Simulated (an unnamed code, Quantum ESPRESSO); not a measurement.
# Thickness dependence of 1T-SnS2, part 4 of 8

Aim: screening, gap and ionisation potential of 1T-SnS2 against the number of layers.

Quantum ESPRESSO 7.5; plane-wave DFT, PBEsol, GBRV ultrasoft pseudopotentials; geometry by the unnamed code with PAW datasets.

So far. Step 6 (Potential by pp.x, 1 layer): The slope in the vacuum is 0.100 eV/Å for an applied 0.10 V/Å, as it should be. Step 7 (Band structure, 1 layer: no field): Along this path the valence top lies between Γ and M and the conduction bottom at M.

## (9) Relaxation with the unnamed code, 2 layers

Level of this step: plane-wave DFT, PBE-D3(BJ), unnamed-code PAW (unnamed code).

System of this step: 1T-SnS2, 2 layers, AA stacking. The cell holds 6 atoms: 4 S and 2 Sn. Cell: a = 3.700 Å, b = 3.700 Å, c = 23.930 Å, α = 90.0°, β = 90.0°, γ = 120.0°. It derives from SnS2. Vacuum lies along c.

Input file input.yaml:

```yaml
crystal:
  lattice:
    - [3.7, 0.0, 0.0]
    - [-1.85, 3.204293994, 0.0]
    - [0.0, 0.0, 23.9303336853]
  atoms:
    - { symbol: S, position: [0.6666666667, 0.3333333333, 0.3551977215] }
    - { symbol: Sn, position: [0.0, 0.0, 0.3931237878] }
    - { symbol: S, position: [0.3333333333, 0.6666666667, 0.4310498541] }
    - { symbol: S, position: [0.6666666667, 0.3333333333, 0.5689501459] }
    - { symbol: Sn, position: [0.0, 0.0, 0.6068762122] }
    - { symbol: S, position: [0.3333333333, 0.6666666667, 0.6448022785] }
kpoints:
  mp_grid: { grid: [12, 12, 1] }
hamiltonian:
  xc: pbe
  dispersion: d3bj
scf:
  occupations: { method: fermi_dirac, width: 0.05 }
  convergence: { dr2_threshold: 1.0e-08 }
efield:
  axis: 3
  dipole_correction: true
  ramp_position: 0.97
  ramp_width: 0.04
relax:
  f_tol: 0.01
  cell: { fix: [c, alpha, beta] }
output:
  write_potential: true
  write_density: true
  volumetric_format: npy
```

The run is started by

```bash
> dft run input.yaml --threads 4 --pin off --max-ram 8192MiB --backend cpu --events-out ev --progress --plain --runs-dir out
```

Numbers of over 12 decimals in the logs are rounded to 6 here.

The log of the run:

```text
[...]
Crystal: 6 atoms, lattice volume = 283.715 Å³
Basis set: ecut = 420 eV, 5575 PW (Γ), exchange–correlation on 50×50×320 points (8 copies of the dense FFT grid, shifted against one another)
Bands: 32, of which v1, the nominal top of the filled ones, is band 26 counted from 1 (25 counted from 0)
Symmetry: 6 space group operations
k-points: 19 of 144 (time reversal used)
[...]
SCF iter   1: F=—  HF=-15653.522076 eV  |F-HF|=—  |Δ(HF+E_count)|=         —  Δρ=2.84e-3  dr2=3.54e-2  ethr=1.77e-3  p=0.000 e·Å  D=6.54e-5 V/Å  ΔV_dip=-0.00 eV  dr2_dipole=2.05e-9  V_vac-E_F(+/−)=5.17/5.17 eV  ⟨swp⟩=12.9  Hψ=4258  notcnv=0
[...]
SCF iter   9: F=-15653.507449 eV  HF=-15653.507449 eV  |F-HF|=1.98e-9  |Δ(HF+E_count)|=  3.15e-10  Δρ=5.11e-7  dr2=2.45e-9  ethr=1.92e-11  p=-0.000 e·Å  D=-4.72e-6 V/Å  ΔV_dip=0.00 eV  dr2_dipole=7.92e-10  V_vac-E_F(+/−)=5.03/5.03 eV  ⟨swp⟩=10.0  Hψ=4258  notcnv=0
SCF 1 converged in 9 iterations: F = -15653.507449 eV  dr2 = 2.45e-9
[...]
relax step   1: F+E_penalty+E_count = -15653.50744939 eV  Δ(F+E_penalty+E_count) = +0.000e0 eV  max|allowed force component| = 6.170e0 eV/Å  Δτ_max = 0.0000 Å  P = +17.830 GPa  Ω = 283.715 Å³  fix = [c, alpha, beta]  reactions: c +12.297 GPa  (9 SCF iters, accepted)
Crystal: 6 atoms, lattice volume = 297.901 Å³
Basis set: ecut = 420 eV, 5851 PW (Γ), exchange–correlation on 50×50×320 points (8 copies of the dense FFT grid, shifted against one another)
[...]
SCF iter  10: F=-15658.268815 eV  HF=-15658.268815 eV  |F-HF|=1.01e-9  |Δ(HF+E_count)|=   7.37e-9  Δρ=5.24e-7  dr2=1.86e-9  ethr=1.92e-11  p=-0.000 e·Å  D=-3.04e-6 V/Å  ΔV_dip=0.00 eV  dr2_dipole=5.60e-10  V_vac-E_F(+/−)=5.60/5.60 eV  ⟨swp⟩=8.2  Hψ=4319  notcnv=0
SCF 2 converged in 10 iterations: F = -15658.268815 eV  dr2 = 1.86e-9
[...]
relax step   2: F+E_penalty+E_count = -15658.26881491 eV  Δ(F+E_penalty+E_count) = -4.761e0 eV  max|allowed force component| = 3.218e0 eV/Å  Δτ_max = 0.1985 Å  P = +6.659 GPa  Ω = 297.901 Å³  energy of the carried Pulay correction = -3.808e-3 eV  fix = [c, alpha, beta]  reactions: c +7.609 GPa  (10 SCF iters, accepted)
Crystal: 6 atoms, lattice volume = 294.914 Å³
Basis set: ecut = 420 eV, 5791 PW (Γ), exchange–correlation on 50×50×320 points (8 copies of the dense FFT grid, shifted against one another)
[...]
SCF iter  10: F=-15660.009847 eV  HF=-15660.009847 eV  |F-HF|=6.08e-9  |Δ(HF+E_count)|=   4.31e-9  Δρ=8.04e-7  dr2=6.13e-9  ethr=1.92e-11  p=0.000 e·Å  D=6.63e-6 V/Å  ΔV_dip=-0.00 eV  dr2_dipole=2.51e-9  V_vac-E_F(+/−)=5.70/5.70 eV  ⟨swp⟩=9.1  Hψ=4511  notcnv=0
SCF 3 converged in 10 iterations: F = -15660.009847 eV  dr2 = 6.13e-9
[...]
relax step   3: F+E_penalty+E_count = -15660.00984669 eV  Δ(F+E_penalty+E_count) = -1.741e0 eV  max|allowed force component| = 1.478e0 eV/Å  Δτ_max = 0.1945 Å  P = +2.248 GPa  Ω = 294.914 Å³  energy of the carried Pulay correction = -3.022e-3 eV  fix = [c, alpha, beta]  reactions: c +4.411 GPa  (10 SCF iters, accepted)
[...]
relax step   4: F+E_penalty+E_count = -15660.45787832 eV  Δ(F+E_penalty+E_count) = -4.480e-1 eV  max|allowed force component| = 1.244e-1 eV/Å  Δτ_max = 0.1945 Å  P = +0.284 GPa  Ω = 285.080 Å³  energy of the carried Pulay correction = -3.747e-4 eV  fix = [c, alpha, beta]  reactions: c +1.038 GPa  (10 SCF iters, accepted)
[...]
relax step   5: F+E_penalty+E_count = -15660.54027476 eV  Δ(F+E_penalty+E_count) = -8.240e-2 eV  max|allowed force component| = 1.019e-1 eV/Å  Δτ_max = 0.1951 Å  P = -0.161 GPa  Ω = 282.490 Å³  energy of the carried Pulay correction = +3.379e-4 eV  fix = [c, alpha, beta]  reactions: c +0.200 GPa  (10 SCF iters, accepted)
[...]
relax step   6: F+E_penalty+E_count = -15660.55693457 eV  Δ(F+E_penalty+E_count) = -1.666e-2 eV  max|allowed force component| = 6.750e-2 eV/Å  Δτ_max = 0.1001 Å  P = -0.100 GPa  Ω = 279.791 Å³  energy of the carried Pulay correction = +1.087e-3 eV  fix = [c, alpha, beta]  reactions: c -0.027 GPa  (9 SCF iters, accepted)
[...]
relax step   7: F+E_penalty+E_count = -15660.55920280 eV  Δ(F+E_penalty+E_count) = -2.268e-3 eV  max|allowed force component| = 8.492e-3 eV/Å  Δτ_max = 0.0363 Å  P = +0.019 GPa  Ω = 278.973 Å³  energy of the carried Pulay correction = +1.316e-3 eV  fix = [c, alpha, beta]  reactions: c +0.056 GPa  (9 SCF iters, accepted)
[...]
relax step   8: F+E_penalty+E_count = -15660.55937648 eV  Δ(F+E_penalty+E_count) = -1.737e-4 eV  max|allowed force component| = 5.095e-3 eV/Å  Δτ_max = 0.0114 Å  P = +0.020 GPa  Ω = 278.744 Å³  energy of the carried Pulay correction = +1.380e-3 eV  fix = [c, alpha, beta]  reactions: c +0.027 GPa  (8 SCF iters, accepted)
[...]
SCF iter   4: F=-15660.558786 eV  HF=-15660.558786 eV  |F-HF|=7.93e-9  |Δ(HF+E_count)|=   4.96e-9  Δρ=9.27e-7  dr2=6.42e-9  ethr=1.92e-11  p=0.000 e·Å  D=6.11e-6 V/Å  ΔV_dip=-0.00 eV  dr2_dipole=2.38e-9  V_vac-E_F(+/−)=5.94/5.94 eV  ⟨swp⟩=7.7  Hψ=4040  notcnv=0
SCF 9 converged in 4 iterations: F = -15660.558786 eV  dr2 = 6.42e-9
relax step   9: F+E_penalty+E_count = -15660.55878597 eV  Δ(F+E_penalty+E_count) = +5.905e-4 eV  max|allowed force component| = 5.179e-3 eV/Å  Δτ_max = 0.0000 Å  P = -0.005 GPa  Ω = 278.744 Å³  fix = [c, alpha, beta]  reactions: c +0.004 GPa  stress off target by 8.89e-3 GPa on what of the cell is left free  SCF on the basis re-selected at this cell (its energy is not comparable with the rows above)  (4 SCF iters)
basis re-selected at this cell: Δ(F+E_penalty+E_count) = +5.905e-4 eV, ΔP = -0.025 GPa vs the last step (what re-selecting the basis moved, of the pressure what is left beyond the Pulay correction that the steps carried, after the strain that the cell walked since its last selection, with what the two solves' SCF thresholds leave and, on support functions, any second-order correction that the steps lacked; it is no m [...]
[...]
SCF converged after 4 iterations
Free energy (F): -15660.558786 eV
[...]
Internal energy: -15660.558786 eV  (E = F + TS)
E sigma→0 (E₀):  -15660.558786 eV
Entropy (-TS):   -0.000000 eV (-0.000 meV/atom)
Fermi energy:    0.462921 eV
Dipole field:    D = -0.000050 V/Å  (p = -0.000076 e·Å, saw-weighted, corrected)
Work function:   Φ+ = 5.9365 eV   Φ− = 5.9353 eV
[...]
--- Forces (eV/Å), atoms counted from 1 ---
  atom   1  S      0.00000000     0.00000000     0.00045160
  atom   2  Sn     0.00000000    -0.00000000    -0.00517649
  atom   3  S      0.00000000    -0.00000000     0.00267236
  atom   4  S      0.00000000     0.00000000    -0.00259864
  atom   5  Sn     0.00000000     0.00000000     0.00503913
  atom   6  S      0.00000000    -0.00000000    -0.00037343
  max |Σ_I F_I| component: 1.45e-5 eV/Å
--- Stress (GPa, compression-positive) ---
       -0.008891       0.000000       0.000000
        0.000000      -0.008891      -0.000000
        0.000000      -0.000000       0.003551
  P = ⅓ Tr σ = -0.0047 GPa (-0.047 kbar)
--- Band table (eV; the first three rows and the last of 19) ---
  k-point 0: bands = [... 22 lower, -0.5268, -0.5268, -0.4517, -0.4517, 1.8461, 2.4962, 3.4447, 3.4810, ... 2 higher]
  k-point 1: bands = [... 22 lower, -0.7592, -0.5659, -0.4661, -0.3767, 2.2198, 2.6176, 3.8355, 3.8841, ... 2 higher]
  k-point 2: bands = [... 22 lower, -1.2961, -0.5310, -0.4661, -0.3415, 2.4637, 2.6585, 4.2569, 4.4688, ... 2 higher]
  k-point 18: bands = [... 22 lower, -1.3371, -1.3371, -0.7505, -0.7505, 1.9811, 2.5402, 5.4130, 5.4130, ... 2 higher]
--- Relaxed structure (8 steps of the walk, 8 accepted, 1 SCFs on fresh bases) ---
[...]
cell:  # Å, volume = 278.7436 Å³
    - [3.667438, 0, 0]
    - [-1.833719, 3.176095, 0]
    - [0, 0, 23.9303336853]
  atoms:
    - { symbol: S, position: [0.666667, 0.333333, 0.316646] }
    - { symbol: Sn, position: [0, 0, 0.378600] }
    - { symbol: S, position: [0.333333, 0.666667, 0.440435] }
    - { symbol: S, position: [0.666667, 0.333333, 0.559565] }
    - { symbol: Sn, position: [0, 0, 0.621400] }
    - { symbol: S, position: [0.333333, 0.666667, 0.683354] }
```

It took 45 s on 4 threads of Arm Neoverse V1, shared host; peak memory 0.73 GiB; 2.9 min of CPU time.

Step by step:

```
step  energy less that of the first step (eV)  largest force component (eV/Å)  pressure (GPa)  volume (Å³)
   1                                   0.0000                          6.1696           17.83       283.72
   2                                  -4.7614                          3.2176            6.66       297.90
   3                                  -6.5024                          1.4776            2.25       294.91
   4                                  -6.9504                          0.1244            0.28       285.08
   5                                  -7.0328                          0.1019           -0.16       282.49
   6                                  -7.0495                          0.0675           -0.10       279.79
   7                                  -7.0518                          0.0085            0.02       278.97
   8                                  -7.0519                          0.0051            0.02       278.74
  9*                                  -7.0513                          0.0052            0.00       278.74
```

Relaxation steps marked * repeat the geometry before them on a plane-wave basis chosen anew for their cell, so energy and pressure can jump there.

```
cell as run  before  after  change
      a (Å)   3.700  3.667  -0.9 %
      b (Å)   3.700  3.667  -0.9 %
```

The atoms that moved most (Å, along periodic axes as changes of fractional coordinates times the final cell, across vacuum about the mean position):

```
atom     dx     dy      dz  length
  S1  0.000  0.000  -0.923   0.923
  S6  0.000  0.000   0.923   0.923
 Sn5  0.000  0.000   0.348   0.348
 Sn2  0.000  0.000  -0.348   0.348
  S4  0.000  0.000  -0.225   0.225
  S3  0.000  0.000   0.225   0.225
```

The relaxed structure:

```xyz
6
Lattice="3.6674 0.0000 0.0000 -1.8337 3.1761 0.0000 0.0000 0.0000 23.9303" Properties=species:S:1:pos:R:3
S     1.8337    1.0587    7.5774
Sn    0.0000    0.0000    9.0600
S     0.0000    2.1174   10.5398
S     1.8337    1.0587   13.3906
Sn    0.0000    0.0000   14.8703
S     0.0000    2.1174   16.3529
```

Read from the output:

```
free energy                                                      : -15660.5588 eV
Fermi energy                                                     : 0.4629 eV
gap by band count                                                : 1.518 eV
dipole along the normal                                          : -7.63e-5 e·Å
vacuum level at the upper face over a Fermi level inside the gap : 5.936 eV
vacuum level at the lower face over a Fermi level inside the gap : 5.935 eV
```

## (10) Self-consistent run, 2 layers: no field

Level of this step: plane-wave DFT, PBEsol, GBRV ultrasoft pseudopotentials (Quantum ESPRESSO 7.5).

Input file n2.f0.in:

```
&control
  prefix = 'n2.f0'
  outdir = './out'
  pseudo_dir = './pseudo'
  calculation = 'scf'
  tprnfor = .true.
  tefield = .true.
  dipfield = .true.
/
&system
  ibrav = 0
  nat = 6
  ntyp = 2
  ecutwfc = 40
  ecutrho = 200
  occupations = 'smearing'
  smearing = 'fd'
  degauss = 0.004
  edir = 3
  emaxpos = 0.97
  eopreg = 0.04
  eamp = 0.0
  nbnd = 30
/
&electrons
  conv_thr = 1e-09
  mixing_beta = 0.4
  electron_maxstep = 120
  mixing_mode = 'plain'
/
ATOMIC_SPECIES
  S   32.0600  s_pbesol_v1.4.uspp.F.UPF
  Sn  118.7100  sn_pbesol_v1.4.uspp.F.UPF
CELL_PARAMETERS angstrom
  3.66743814286107 0.00000000000000 -0.00000000000000
  -1.83371907143054 3.17609459852571 -0.00000000000000
  -0.00000000000000 -0.00000000000000 23.93033368530000
ATOMIC_POSITIONS crystal
  S   0.666666666667 0.333333333333 0.316645672897
  Sn  0.000000000000 0.000000000000 0.378600304442
  S   0.333333333333 0.666666666667 0.440435154851
  S   0.666666666667 0.333333333333 0.559564817876
  Sn  0.000000000000 0.000000000000 0.621399754467
  S   0.333333333333 0.666666666667 0.683354295467
K_POINTS automatic
  12 12 1 0 0 0
```

The run is started by

```bash
> OMP_NUM_THREADS=1 mpirun -n 4 pw.x -nk 4 -in n2.f0.in > n2.f0.out
```

The log of the run:

```text
[banner, memory and clock lines left out]
Program PWSCF v.7.5 starts
[...]
number of electrons       =        52.00
     number of Kohn-Sham states=           30
     kinetic-energy cutoff     =      40.0000  Ry
     charge density cutoff     =     200.0000  Ry
[...]
number of k points=    74  Fermi-Dirac smearing, width (Ry)=  0.0040
[...]
Dense  grid:    89939 G-vectors     FFT dimensions: (  32,  32, 216)
[...]
negative rho (up, down):  1.960E-04 0.000E+00
[...]
Starting wfcs are   34 randomized atomic wfcs
[...]
negative rho (up, down):  2.389E-06 0.000E+00
[...]
estimated scf accuracy    <       1.05900216 Ry
[...]
negative rho (up, down):  2.180E-07 0.000E+00
[...]
estimated scf accuracy    <       0.14196245 Ry
[...]
negative rho (up, down):  6.101E-07 0.000E+00
[...]
estimated scf accuracy    <       0.01930380 Ry
[...]
negative rho (up, down):  1.592E-06 0.000E+00
[...]
estimated scf accuracy    <       0.01038764 Ry
[...]
negative rho (up, down):  2.438E-05 0.000E+00
[...]
estimated scf accuracy    <       0.00385479 Ry
[...]
negative rho (up, down):  3.456E-05 0.000E+00
[...]
estimated scf accuracy    <       0.00387891 Ry
[...]
negative rho (up, down):  3.944E-05 0.000E+00
[...]
estimated scf accuracy    <       0.00021594 Ry
[...]
negative rho (up, down):  4.454E-05 0.000E+00
[...]
estimated scf accuracy    <       0.00010383 Ry
[...]
negative rho (up, down):  4.627E-05 0.000E+00
[...]
estimated scf accuracy    <       0.00008209 Ry
[...]
negative rho (up, down):  4.718E-05 0.000E+00
[...]
estimated scf accuracy    <       0.00001625 Ry
[...]
negative rho (up, down):  4.783E-05 0.000E+00
[...]
estimated scf accuracy    <       0.00000422 Ry
[...]
negative rho (up, down):  4.812E-05 0.000E+00
[...]
estimated scf accuracy    <       0.00000082 Ry
[...]
negative rho (up, down):  4.833E-05 0.000E+00
[...]
estimated scf accuracy    <       0.00000011 Ry
[...]
negative rho (up, down):  4.847E-05 0.000E+00
[...]
estimated scf accuracy    <       0.00000009 Ry
[...]
negative rho (up, down):  4.856E-05 0.000E+00
[...]
Total length         43.4129 bohr
[...]
estimated scf accuracy    <       0.00000003 Ry
[...]
negative rho (up, down):  4.866E-05 0.000E+00
[...]
Computed dipole along edir(3) :
        Dipole               -0.0000 Ry au,         -0.0001 Debye
        Dipole field         -0.0000 Ry au,
        Potential amp.        0.0000 Ry
        Total length         43.4129 bohr
[...]
the Fermi energy is     0.4034 ev
!    total energy              =    -414.04294635 Ry
     estimated scf accuracy    <          8.4E-10 Ry
     smearing contrib. (-TS)   =      -0.00000003 Ry
     internal energy E=F+TS    =    -414.04294631 Ry
[...]
one-electron contribution =   -2024.43177251 Ry
     hartree contribution      =    1029.38357380 Ry
     xc contribution           =    -118.62776700 Ry
     ewald contribution        =     699.63301941 Ry
     electric field correction =       0.00000000 Ry
     convergence has been achieved in  16 iterations
     negative rho (up, down):  4.866E-05 0.000E+00
[...]
Total force =     0.012731     Total SCF correction =     0.000097
[...]
```

Read from the output:

- free energy: -5633.3413 eV
- Fermi energy: 0.4034 eV
- dipole along the normal: -2.08e-5 e·Å
- valence top, on the run's zero: -0.3595 eV
- conduction bottom, on the run's zero: 1.067 eV
- gap by band count: 1.427 eV

## (11) Electrostatic potential, 2 layers

Input file n2.f0.pot.in:

```
&inputpp
  prefix = 'n2.f0'
  outdir = './out'
  filplot = 'n2.f0.pot.dat'
  plot_num = 11
/
```

The run is started by

```bash
> OMP_NUM_THREADS=1 mpirun -n 4 pp.x -in n2.f0.pot.in > n2.f0.pot.out
```

Read from the output:

```
slope of the potential above                                          : 2.79e-5 eV/Å
upper vacuum line continued to the top atoms, over the valence top    : 6.734 eV
slope of the potential below                                          : -1.88e-5 eV/Å
lower vacuum line continued to the bottom atoms, over the valence top : 6.734 eV
vacuum level at the upper face over the valence top of the mesh       : 6.734 eV
vacuum level at the lower face over the valence top of the mesh       : 6.734 eV
```

## (12) Self-consistent run, 2 layers: field 0.1 V/Å

n2.f1.in, as its differences from the input of step 10:

```diff
@@ -1,3 +1,3 @@
 &control
-  prefix = 'n2.f0'
+  prefix = 'n2.f1'
   outdir = './out'
@@ -21,3 +21,3 @@
   eopreg = 0.04
-  eamp = 0.0
+  eamp = 0.00194469
   nbnd = 30
@@ -29,2 +29,3 @@
   mixing_mode = 'plain'
+  startingpot = 'file'
 /
```

The run is started by

```bash
> cp -r out/n2.f0.save out/n2.f1.save
> OMP_NUM_THREADS=1 mpirun -n 4 pw.x -nk 4 -in n2.f1.in > n2.f1.out
```

The log of the run:

```text
[banner, memory and clock lines left out]
Program PWSCF v.7.5 starts
[...]
number of electrons       =        52.00
     number of Kohn-Sham states=           30
     kinetic-energy cutoff     =      40.0000  Ry
     charge density cutoff     =     200.0000  Ry
[...]
number of k points=    74  Fermi-Dirac smearing, width (Ry)=  0.0040
[...]
Dense  grid:    89939 G-vectors     FFT dimensions: (  32,  32, 216)
[...]
The initial density is read from file :
[...]
negative rho (up, down):  4.866E-05 0.000E+00
[...]
Starting wfcs are   34 randomized atomic wfcs
[...]
negative rho (up, down):  4.856E-05 0.000E+00
[...]
estimated scf accuracy    <       0.01688162 Ry
[...]
negative rho (up, down):  4.849E-05 0.000E+00
[...]
estimated scf accuracy    <       0.14934481 Ry
[...]
negative rho (up, down):  4.842E-05 0.000E+00
[...]
estimated scf accuracy    <       0.00010557 Ry
[...]
negative rho (up, down):  4.852E-05 0.000E+00
[...]
estimated scf accuracy    <       0.00004835 Ry
[...]
negative rho (up, down):  4.856E-05 0.000E+00
[...]
estimated scf accuracy    <       0.00000151 Ry
[...]
negative rho (up, down):  4.860E-05 0.000E+00
[...]
estimated scf accuracy    <       0.00000238 Ry
[...]
negative rho (up, down):  4.862E-05 0.000E+00
[...]
estimated scf accuracy    <       0.00000122 Ry
[...]
negative rho (up, down):  4.863E-05 0.000E+00
[...]
estimated scf accuracy    <       0.00000032 Ry
[...]
negative rho (up, down):  4.863E-05 0.000E+00
[...]
estimated scf accuracy    <          3.0E-09 Ry
[...]
negative rho (up, down):  4.863E-05 0.000E+00
[...]
estimated scf accuracy    <          3.3E-09 Ry
[...]
negative rho (up, down):  4.863E-05 0.000E+00
[...]
estimated scf accuracy    <          1.2E-09 Ry
[...]
negative rho (up, down):  4.863E-05 0.000E+00
[...]
Computed dipole along edir(3) :
        Dipole                0.1191 Ry au,          0.3028 Debye
        Dipole field          0.0008 Ry au,
        E field amplitude [Ha a.u.]:  1.9447E-03
        Potential amp.        0.0998 Ry
        Total length         43.4129 bohr
[...]
the Fermi energy is     0.4169 ev
!    total energy              =    -414.04317778 Ry
     estimated scf accuracy    <          2.5E-10 Ry
     smearing contrib. (-TS)   =      -0.00000004 Ry
     internal energy E=F+TS    =    -414.04317774 Ry
[...]
one-electron contribution =   -2024.43030363 Ry
     hartree contribution      =    1029.38220101 Ry
     xc contribution           =    -118.62772604 Ry
     ewald contribution        =     699.63301941 Ry
     electric field correction =      -0.00036849 Ry
     convergence has been achieved in  12 iterations
     negative rho (up, down):  4.863E-05 0.000E+00
[...]
Total force =     0.012911     Total SCF correction =     0.000090
[...]
```

Read from the output:

- free energy: -5633.3444 eV
- Fermi energy: 0.4169 eV
- dipole along the normal: 0.06304 e·Å
- valence top, on the run's zero: -0.3329 eV
- conduction bottom, on the run's zero: 1.071 eV
- gap by band count: 1.404 eV

## (13) Electrostatic potential, 2 layers

Input file n2.f1.pot.in:

```
&inputpp
  prefix = 'n2.f1'
  outdir = './out'
  filplot = 'n2.f1.pot.dat'
  plot_num = 11
/
```

The run is started by

```bash
> OMP_NUM_THREADS=1 mpirun -n 4 pp.x -in n2.f1.pot.in > n2.f1.pot.out
```

Read from the output:

- slope of the potential above: 0.1000 eV/Å
- upper vacuum line continued to the top atoms, over the valence top: 6.671 eV
- slope of the potential below: 0.09998 eV/Å
- lower vacuum line continued to the bottom atoms, over the valence top: 6.773 eV

The slope in the vacuum is 0.100 eV/Å for an applied 0.10 V/Å, as it should be.

[end of part 4 of 8]

[Logs are printed without paths, hosts, clocks, repeated set-up lines and the standing remarks that a program may print on its own settings, such as how far it seeks lower states.]

[Hosts, paths, dates, database ids (printed as entryN), source tags and the programs' standing remarks are cut or masked in the printed files.]

[Maps of the electrostatic potential energy from the unnamed code leave out the sawtooth potential of an applied field or a dipole correction, so their vacuum need not be flat; planar profiles and work functions include it.]
